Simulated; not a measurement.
Computed results, one entry a study.

## Work function of Pd(110): what the settings cost and change

The cell holds 7 atoms: 7 Pd. Cell: a = 3.890 Å, b = 2.751 Å, c = 26.252 Å, α = 90.0°, β = 90.0°, γ = 90.0°. Vacuum lies along c.

```
method                       : plane-wave DFT, PBE, built-in PAW
program                      : unnamed code
settings of one run          : metal Pd, face 110, setting cutoff 200 eV
cost                         : 13 runs, 15 min in all on 2 threads of Intel Xeon 6975P-C (Granite Rapids), shared host (the runs of this entry)
notes                        : The program’s warnings: cutoff below recommended, vacuum density over bound and xc potential rough in thin density. Against the finest mesh, 16 points along a, the coarser ones are off by -0.14 (2), -0.04 (4) and +0.01 (7) eV. The program marks the value as in doubt in “cutoff 200 eV”. The ladder’s slabs use the tabulated experimental lattice constant (two decimals; a low-temperature value for the alkali metals).
work function, cutoff 200 eV : 5.582 eV
work function, cutoff 420 eV : 4.836 eV
work function, cutoff 600 eV : 4.836 eV
work function, mesh 2x3      : 4.701 eV
```

The run at the highest cutoff gives 4.84 eV, and the settings tried spread the value from 4.70 to 5.58 eV. Against 600 eV, a cutoff of 200 eV is off by +0.746 eV.

[Logs are printed without paths, hosts, clocks, repeated set-up lines and the standing remarks that a program may print on its own settings, such as how far it seeks lower states.]

[Hosts, paths, dates, database ids (printed as entryN), source tags and the programs' standing remarks are cut or masked in the printed files.]

[Maps of the electrostatic potential energy from the program leave out the sawtooth potential of an applied field or a dipole correction, so their vacuum need not be flat; planar profiles and work functions include it.]
